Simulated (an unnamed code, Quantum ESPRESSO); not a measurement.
# Gate doping of Cl-SiSi-Cl chair, 1 layer, part 2 of 7

Wanted: induced charge and band edges of Cl-SiSi-Cl chair, 1 layer beside a charged plate.

Quantum ESPRESSO 7.5; plane-wave DFT, PBE, GBRV ultrasoft pseudopotentials; geometry by the unnamed code with PAW datasets.

So far: The structure; Relaxation with the unnamed code.

### Step 3. Ground state: neutral sheet, no gate

The neutral sheet is the reference for densities and bands.

Level of this step: plane-wave DFT, PBE, GBRV ultrasoft pseudopotentials (Quantum ESPRESSO 7.5).

Input file g0.in:

```
&control
  prefix = 'g0'
  outdir = './out'
  pseudo_dir = './pseudo'
  calculation = 'scf'
  tprnfor = .true.
  tefield = .true.
  dipfield = .true.
/
&system
  ibrav = 0
  nat = 4
  ntyp = 2
  ecutwfc = 40
  ecutrho = 200
  occupations = 'smearing'
  smearing = 'fd'
  degauss = 0.004
  edir = 3
  emaxpos = 0.202815
  eopreg = 0.01
  eamp = 0.0
  nbnd = 17
/
&electrons
  conv_thr = 1e-07
  mixing_beta = 0.4
  electron_maxstep = 120
  mixing_mode = 'local-TF'
/
ATOMIC_SPECIES
  Cl  35.4500  cl_pbe_v1.4.uspp.F.UPF
  Si  28.0850  si_pbe_v1.uspp.F.UPF
CELL_PARAMETERS angstrom
  3.94323080656263 0.00000000000000 0.00000000000000
  -1.97161540328131 3.41493805146864 -0.00000000000000
  0.00000000000000 -0.00000000000000 27.00000000000000
ATOMIC_POSITIONS crystal
  Cl  0.666666666667 0.333333333333 0.409566817439
  Si  0.666666666667 0.333333333333 0.486611715343
  Si  0.333333333333 0.666666666667 0.513388197315
  Cl  0.333333333333 0.666666666667 0.590433269903
K_POINTS automatic
  12 12 1 0 0 0
```

Launch:

```console
> OMP_NUM_THREADS=1 mpirun -n 4 pw.x -nk 4 -in g0.in > g0.out
```

The program printed:

```text
Program PWSCF v.7.5 starts
[citation notice left out]

     Parallel version (MPI & OpenMP), running on       4 processor cores
     Number of MPI processes:                 4
     Threads/MPI process:                     1

     MPI processes distributed on     1 nodes
[...]
Current dimensions of program PWSCF are:
     Max number of different atomic species (ntypx) = 10
     Max number of k-points (npk) =  40000
     Max angular momentum in pseudopotentials (lmaxx) =  4
     Presently no symmetry can be used with electric field

     K-points division:     npool     =       4
     Subspace diagonalization in iterative solution of the eigenvalue problem:
     a serial algorithm will be used

     G-vector sticks info
     --------------------
     sticks:   dense  smooth     PW     G-vecs:    dense   smooth      PW
     Sum         757     595    199               117049    83479   15363

     Using Slab Decomposition

     bravais-lattice index     =            0
     lattice parameter (alat)  =       7.4516  a.u.
     unit-cell volume          =    2453.5527 (a.u.)^3
     number of atoms/cell      =            4
     number of atomic types    =            2
     number of electrons       =        22.00
     number of Kohn-Sham states=           17
     kinetic-energy cutoff     =      40.0000  Ry
     charge density cutoff     =     200.0000  Ry
     scf convergence threshold =      1.0E-07
     mixing beta               =       0.4000
     number of iterations used =            8  local-TF  mixing
     Exchange-correlation= SLA  PW   PBE  PBE
                           (   1   4   3   4   0   0   0)

     celldm(1)=   7.451626  celldm(2)=   0.000000  celldm(3)=   0.000000
     celldm(4)=   0.000000  celldm(5)=   0.000000  celldm(6)=   0.000000

     crystal axes: (cart. coord. in units of alat)
               a(1) = (   1.000000   0.000000   0.000000 )
               a(2) = (  -0.500000   0.866025  -0.000000 )
               a(3) = (   0.000000  -0.000000   6.847177 )

     reciprocal axes: (cart. coord. in units 2 pi/alat)
               b(1) = (  1.000000  0.577350  0.000000 )
               b(2) = ( -0.000000  1.154701  0.000000 )
               b(3) = ( -0.000000  0.000000  0.146046 )

     PseudoPot. # 1 for Cl read from file:
     ./pseudo/cl_pbe_v1.4.uspp.F.UPF
     Pseudo is Ultrasoft + core correction, Zval =  7.0
     Generated by new atomic code, or converted to UPF format
     Using radial grid of  909 points,  6 beta functions with:
                l(1) =   0
                l(2) =   0
                l(3) =   1
                l(4) =   1
                l(5) =   2
                l(6) =   2
     Q(r) pseudized with  8 coefficients,  rinner =    1.300   1.300   1.300
                                                       1.300   1.300

     PseudoPot. # 2 for Si read from file:
     ./pseudo/si_pbe_v1.uspp.F.UPF
     Pseudo is Ultrasoft + core correction, Zval =  4.0
     Generated by new atomic code, or converted to UPF format
     Using radial grid of  899 points,  6 beta functions with:
                l(1) =   0
                l(2) =   0
                l(3) =   1
                l(4) =   1
                l(5) =   2
                l(6) =   2
     Q(r) pseudized with  8 coefficients,  rinner =    0.900   0.900   0.900
                                                       0.900   0.900

     atomic species   valence    mass     pseudopotential
     Cl                7.00    35.45000     Cl( 1.00)
     Si                4.00    28.08500     Si( 1.00)

     No symmetry found

   Cartesian axes

     site n.     atom                  positions (alat units)
         1        Cl     tau(   1) = (   0.5000000   0.2886751   2.8043766  )
         2        Si     tau(   2) = (   0.5000000   0.2886751   3.3319166  )
         3        Si     tau(   3) = (  -0.0000000   0.5773503   3.5152599  )
         4        Cl     tau(   4) = (  -0.0000000   0.5773503   4.0428012  )

     number of k points=    74  Fermi-Dirac smearing, width (Ry)=  0.0040
                       cart. coord. in units 2pi/alat
        k(    1) = (   0.0000000   0.0000000   0.0000000), wk =   0.0138889
        k(    2) = (   0.0000000   0.0962250   0.0000000), wk =   0.0277778
        k(    3) = (   0.0000000   0.1924501   0.0000000), wk =   0.0277778
        k(    4) = (   0.0000000   0.2886751   0.0000000), wk =   0.0277778
        k(    5) = (   0.0000000   0.3849002   0.0000000), wk =   0.0277778
        k(    6) = (   0.0000000   0.4811252   0.0000000), wk =   0.0277778
        k(    7) = (   0.0000000  -0.5773503   0.0000000), wk =   0.0138889
        k(    8) = (   0.0833333   0.0481125   0.0000000), wk =   0.0277778
        k(    9) = (   0.0833333   0.1443376   0.0000000), wk =   0.0277778
        k(   10) = (   0.0833333   0.2405626   0.0000000), wk =   0.0277778
[...]
k(   74) = (  -0.5000000  -0.8660254   0.0000000), wk =   0.0138889

     Dense  grid:   117049 G-vectors     FFT dimensions: (  36,  36, 240)

     Smooth grid:    83479 G-vectors     FFT dimensions: (  30,  30, 216)

     Initial potential from superposition of free atoms

     starting charge      21.9986, renormalised to      22.0000

     negative rho (up, down):  2.980E-02 0.000E+00

     Adding external electric field

     Computed dipole along edir(3) :
        Dipole                0.0000 Ry au,          0.0000 Debye
        Dipole field          0.0000 Ry au,

        Potential amp.       -0.0000 Ry
        Total length         50.5124 bohr

     Starting wfcs are   16 randomized atomic wfcs +    1 random wfcs

     Self-consistent Calculation

     iteration #  1     ecut=    40.00 Ry     beta= 0.40
     Davidson diagonalization with overlap
     ethr =  1.00E-02,  avg # of iterations =  5.7

     Threshold (ethr) on eigenvalues was too large:
     Diagonalizing with lowered threshold

     Davidson diagonalization with overlap
     ethr =  3.94E-04,  avg # of iterations =  5.2

     negative rho (up, down):  3.004E-02 0.000E+00

     Adding external electric field

     Computed dipole along edir(3) :
        Dipole               -0.0287 Ry au,         -0.0730 Debye
        Dipole field         -0.0001 Ry au,

        Potential amp.        0.0149 Ry
        Total length         50.5124 bohr

[...]
total energy              =     -85.97450383 Ry
     estimated scf accuracy    <       0.00055584 Ry

     iteration #  7     ecut=    40.00 Ry     beta= 0.40
[...]
negative rho (up, down):  2.855E-02 0.000E+00

[...]
Dipole               -0.0848 Ry au,         -0.2155 Debye
[...]
total energy              =     -85.97448505 Ry
     estimated scf accuracy    <       0.00025713 Ry

     iteration #  8     ecut=    40.00 Ry     beta= 0.40
[...]
negative rho (up, down):  2.893E-02 0.000E+00

[...]
Dipole               -0.0751 Ry au,         -0.1909 Debye
[...]
total energy              =     -85.97449580 Ry
     estimated scf accuracy    <       0.00012012 Ry

     iteration #  9     ecut=    40.00 Ry     beta= 0.40
[...]
negative rho (up, down):  2.948E-02 0.000E+00

[...]
Dipole               -0.0384 Ry au,         -0.0975 Debye
[...]
total energy              =     -85.97447490 Ry
     estimated scf accuracy    <       0.00010075 Ry

     iteration # 10     ecut=    40.00 Ry     beta= 0.40
[...]
negative rho (up, down):  2.924E-02 0.000E+00

[...]
Dipole               -0.0243 Ry au,         -0.0618 Debye
[...]
total energy              =     -85.97447065 Ry
     estimated scf accuracy    <       0.00006218 Ry

     iteration # 11     ecut=    40.00 Ry     beta= 0.40
[...]
negative rho (up, down):  2.992E-02 0.000E+00

[...]
Dipole               -0.0035 Ry au,         -0.0088 Debye
[...]
total energy              =     -85.97446223 Ry
     estimated scf accuracy    <       0.00003393 Ry

     iteration # 12     ecut=    40.00 Ry     beta= 0.40
[...]
negative rho (up, down):  2.983E-02 0.000E+00

[...]
Dipole               -0.0044 Ry au,         -0.0112 Debye
[...]
total energy              =     -85.97446558 Ry
     estimated scf accuracy    <       0.00000671 Ry

     iteration # 13     ecut=    40.00 Ry     beta= 0.40
[...]
negative rho (up, down):  2.983E-02 0.000E+00

[...]
Dipole               -0.0001 Ry au,         -0.0003 Debye
[...]
total energy              =     -85.97447046 Ry
     estimated scf accuracy    <       0.00000346 Ry

     iteration # 14     ecut=    40.00 Ry     beta= 0.40
[...]
negative rho (up, down):  2.973E-02 0.000E+00

[...]
Dipole                0.0002 Ry au,          0.0004 Debye
[...]
total energy              =     -85.97447057 Ry
     estimated scf accuracy    <       0.00000084 Ry

     iteration # 15     ecut=    40.00 Ry     beta= 0.40
[...]
negative rho (up, down):  2.969E-02 0.000E+00

[...]
Dipole                0.0001 Ry au,          0.0002 Debye
[...]
total energy              =     -85.97447059 Ry
     estimated scf accuracy    <       0.00000030 Ry

     iteration # 16     ecut=    40.00 Ry     beta= 0.40
[...]
negative rho (up, down):  2.971E-02 0.000E+00

[...]
Dipole                0.0001 Ry au,          0.0003 Debye
[...]
total energy              =     -85.97447063 Ry
     estimated scf accuracy    <       0.00000013 Ry

     iteration # 17     ecut=    40.00 Ry     beta= 0.40
[...]
negative rho (up, down):  2.971E-02 0.000E+00

[...]
Dipole               -0.0000 Ry au,         -0.0001 Debye
[...]
End of self-consistent calculation

          k = 0.0000 0.0000 0.0000 ( 10501 PWs)   bands (ev):

   -19.0142 -18.8709 -13.4110  -9.3025  -7.3552  -6.0800  -6.0800  -5.7773
    -5.7773  -3.3856  -3.3856  -2.1048  -0.2172   0.1219   0.1219   1.8181
     2.1611

          k = 0.0000 0.0962 0.0000 ( 10513 PWs)   bands (ev):

   -18.9994 -18.8609 -13.3477  -9.2997  -7.3683  -6.2743  -6.1272  -5.8469
    -5.7920  -3.8676  -3.4872  -1.7840  -0.1355   0.2673   0.3847   1.8994
     2.2349

          k = 0.0000 0.1925 0.0000 ( 10539 PWs)   bands (ev):

   -18.9584 -18.8338 -13.1593  -9.3092  -7.4166  -6.7709  -6.2501  -6.0246
    -5.8350  -4.6250  -3.7132  -1.4288  -0.3657   1.0708   1.1601   2.0739
     2.4457

          k = 0.0000 0.2887 0.0000 ( 10535 PWs)   bands (ev):

   -18.9005 -18.7971 -12.8518  -9.3976  -7.5647  -7.3123  -6.4073  -6.2304
    -5.8966  -5.2705  -3.9478  -1.3606  -0.4414   1.7662   1.9676   2.5041
     2.7701

          k = 0.0000 0.3849 0.0000 ( 10495 PWs)   bands (ev):

   -18.8396 -18.7618 -12.4417  -9.6848  -7.9205  -7.5263  -6.5550  -6.3927
    -5.9591  -5.7418  -4.1326  -1.5244  -0.2656   1.2945   2.7310   3.2417
     3.4276

          k = 0.0000 0.4811 0.0000 ( 10493 PWs)   bands (ev):

   -18.7914 -18.7384 -11.9832 -10.1618  -8.1105  -7.6338  -6.6579  -6.4848
    -6.0299  -6.0048  -4.2474  -1.6788  -0.0188   0.8237   3.0326   3.5713
     3.9016

[...]
the Fermi energy is    -2.7163 ev

!    total energy              =     -85.97447062 Ry
     estimated scf accuracy    <       0.00000002 Ry
     smearing contrib. (-TS)   =      -0.00000002 Ry
     internal energy E=F+TS    =     -85.97447060 Ry

     The total energy is F=E-TS. E is the sum of the following terms:
     one-electron contribution =    -601.33855105 Ry
     hartree contribution      =     304.15227378 Ry
     xc contribution           =     -27.43966408 Ry
     ewald contribution        =     238.65147075 Ry
     electric field correction =       0.00000000 Ry

     convergence has been achieved in  17 iterations

     negative rho (up, down):  2.971E-02 0.000E+00

     Forces acting on atoms (cartesian axes, Ry/au):

     atom    1 type  1   force =    -0.00000007   -0.00000004    0.00011215
     atom    2 type  2   force =    -0.00000000   -0.00000001    0.00016373
     atom    3 type  2   force =    -0.00000001    0.00000003   -0.00019026
     atom    4 type  1   force =     0.00000009    0.00000003   -0.00008562

     Total force =     0.000288     Total SCF correction =     0.000340
     SCF correction compared to forces is large: reduce conv_thr to get better values

[...]
=------------------------------------------------------------------------------=
   JOB DONE.
=------------------------------------------------------------------------------=
[key lines of the parts left out:]
Dipole field         -0.0000 Ry au,
```

Numbers from this step:

```
free energy                          : -1169.7423 eV
Fermi energy                         : -2.716 eV
dipole along the normal              : -2.08e-5 e·Å
valence top, on the run's zero       : -3.386 eV
conduction bottom, on the run's zero : -2.105 eV
gap by band count                    : 1.281 eV
```

The run needed 17 iterations to bring the estimated error under 1e-07 Ry.

### Step 4. Valence density

plot_num = 0 writes the valence density.

Input file g0.rho.in:

```
&inputpp
  prefix = 'g0'
  outdir = './out'
  filplot = 'g0.rho.dat'
  plot_num = 0
/
```

Launch:

```console
> OMP_NUM_THREADS=1 mpirun -n 4 pp.x -in g0.rho.in > g0.rho.out
```

The program printed:

```text
[banner, memory and clock lines left out]
Program POST-PROC v.7.5 starts

          URL

     ./out/g0.save/

     IMPORTANT: XC functional enforced from input :
     Exchange-correlation= PBE
                           (   1   4   3   4   0   0   0)
     Any further DFT definition will be discarded
     Please, verify this is what you really want

     negative rho (up, down):  2.971E-02 0.000E+00

     Adding external electric field

     Computed dipole along edir(3) :
        Dipole               -0.0000 Ry au,         -0.0001 Debye
        Dipole field         -0.0000 Ry au,

        Potential amp.        0.0000 Ry
        Total length         50.5124 bohr

     Calling punch_plot, plot_num =   0
     Writing data to file  g0.rho.dat
     Message from routine chdens:
     namelist plot not found or invalid, exiting
```

Read from the output:

- electrons by integration: 22.00 e

The valence density, planar mean oscillates, so the rows of the table below give means over windows of 1 Å about each position, cut where the curve ends. Its maxima inside the range that stand out by 2 % of the span (Å: e/Å³): 10.9: 0.350, 13.5: 0.295, 16.1: 0.350. Its minima: 12.3: 0.128, 14.7: 0.128.

Mean over planes. Table of valence density, planar mean by z; means over each step:

z (Å), valence density, planar mean (e/Å³) and a bar:
```
        7      0.000 
        8      0.000 
        9      0.003 
       10      0.081 #######
       11      0.330 ##############################
       12      0.179 ################
       13      0.224 ####################
       14      0.224 ####################
       15      0.179 ################
       16      0.330 ##############################
       17      0.081 #######
       18      0.003 
       19      0.000 
       20      0.000
```

Valence density in the ca plane at fractional y = 0.333, with atoms of Cl and Si within 0.2 Å of it. It is the smooth field of the valence electrons, not physical close to the nuclei.

Ten steps, logarithmic in the rise over the least value, from '0' (0.0 e/Å³) to '9' (1.7 e/Å³), each cell a mean:
```
00000000000000013567765566665333333210000000
00000000000000024799987666665322221100000000
00000000000000025898998758565321111000000000
00000000000000025897898768565321110000000000
00000000000000024799987665665321211100000000
00000000000000013567765566765333333210000000
00000000000000001244443455655434554310000000
00000000000000000122222345555445665321000000
00000000000000000112222245555445665421000000
00000000000000001234433345655444554310000000
```
Columns run along c (16.0 Å, from fractional 0.15 to 0.74 of the cell), rows up along a (3.9 Å). Atoms in or near the plane, at fractional coordinates: Cl at (0.41, 0.67), Si at (0.49, 0.67).

### Step 5. Electrostatic potential

The neutral sheet's potential is written as the reference.

Input file g0.pot.in:

```
&inputpp
  prefix = 'g0'
  outdir = './out'
  filplot = 'g0.pot.dat'
  plot_num = 11
/
```

Launch:

```console
> OMP_NUM_THREADS=1 mpirun -n 4 pp.x -in g0.pot.in > g0.pot.out
```

[end of part 2 of 7]

[Logs are printed without paths, hosts, clocks, repeated set-up lines and the standing remarks that a program may print on its own settings, such as how far it seeks lower states.]

[Hosts, paths, dates, database ids (printed as entryN), source tags and the programs' standing remarks are cut or masked in the printed files.]

[Maps of the electrostatic potential energy from the unnamed code leave out the sawtooth potential of an applied field or a dipole correction, so their vacuum need not be flat; planar profiles and work functions include it.]
